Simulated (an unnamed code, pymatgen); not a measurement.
# What cell gives these lines?

Radiation: Fe Kα (mean) X-rays, λ = 1.93735 Å. One phase. Its formula is Sr3Al. Its calculated density is 3.11 g/cm³.

The pattern is calculated, not measured: kinematic powder X-ray diffraction, neutral independent atoms without anomalous dispersion, Lorentz-polarisation factor of an unpolarised beam without monochromator (pymatgen; no thermal factor). Listed are lines of intensity 0.1 or more between 5° and 120°.

2θ in degrees (relative intensity): 22.712 (10), 26.284 (5.2), 37.512 (100), 44.301 (5.6), 46.383 (1.6), 54.094 (18), 59.409 (2.4), 61.114 (2.2), 67.686 (37), 72.414 (1.8), 80.043 (12), 84.528 (1.9), 86.014 (1.2), 91.941 (19), 96.396 (0.8), 97.889 (0.8), 103.924 (5.6), 108.553 (1.5), 110.122 (0.8), 116.578 (35)

Q: What are the crystal system, the lattice parameters and the possible space groups?

Take 1/d² = (2 sin θ/λ)² for each line. The values are whole multiples N of one number, 0.013773 Å⁻², so the metric is cubic with N = h² + k² + l².

| 2θ (°) | 1/d² (Å⁻²) | N | hkl | a = d√N (Å) |
| --- | --- | --- | --- | --- |
| 22.712 | 0.04132 | 3 | 111 | 8.5209 |
| 26.284 | 0.05509 | 4 | 200 | 8.5209 |
| 37.512 | 0.11018 | 8 | 220 | 8.5210 |
| 44.301 | 0.15150 | 11 | 311 | 8.5209 |
| 46.383 | 0.16528 | 12 | 222 | 8.5209 |
| 54.094 | 0.22036 | 16 | 400 | 8.5210 |
| 59.409 | 0.26168 | 19 | 331 | 8.5209 |
| 61.114 | 0.27545 | 20 | 420 | 8.5210 |
| 67.686 | 0.33054 | 24 | 422 | 8.5210 |
| 72.414 | 0.37186 | 27 | 511, 333 | 8.5210 |
| 80.043 | 0.44072 | 32 | 440 | 8.5210 |
| 84.528 | 0.48205 | 35 | 531 | 8.5210 |
| 86.014 | 0.49582 | 36 | 442, 600 | 8.5210 |
| 91.941 | 0.55091 | 40 | 620 | 8.5210 |
| 96.396 | 0.59222 | 43 | 533 | 8.5210 |
| 97.889 | 0.60600 | 44 | 622 | 8.5210 |
| 103.924 | 0.66109 | 48 | 444 | 8.5210 |
| 108.553 | 0.70241 | 51 | 551, 711 | 8.5210 |
| 110.122 | 0.71618 | 52 | 640 | 8.5210 |
| 116.578 | 0.77127 | 56 | 642 | 8.5210 |

Cell: a = 8.5210 Å; volume 618.7 Å³.

All indices obey h, k, l all odd or all even, so the lattice is face-centred (F). The space group sets no further condition on zones or rows. Absences alone leave F23, Fm-3, F432, F-43m and Fm-3m; intensities must choose among them.

Z = ρV/(1.6605 M) = 3.11 × 618.7/(1.6605 × 289.84) = 4.00, so Z = 4.

The pattern was computed from this structure, Sr3Al, Fm-3m (no. 225):

| site | atom | x | y | z |
| --- | --- | --- | --- | --- |
| 8c | Sr | 1/4 | 1/4 | 3/4 |
| 4b | Sr | 1/2 | 0 | 0 |
| 4a | Al | 0 | 0 | 0 |

A made-up structure: cell and coordinates come from a PBE relaxation of a made-up starting structure.

Run times and hardware (Sr3Al), all on 4 threads of Intel Xeon 6975P-C (Granite Rapids), shared host:

| program | run | level | atoms | k-mesh | cutoff | wall time |
| --- | --- | --- | --- | --- | --- | --- |
| pymatgen | X-ray powder pattern | – | – | – | – | 1.4 s |
| unnamed code | cell relaxation | PBE | 4 | 6×6×6 | 420 eV | 1.4 s |

[A formula made up here can match a known compound.]
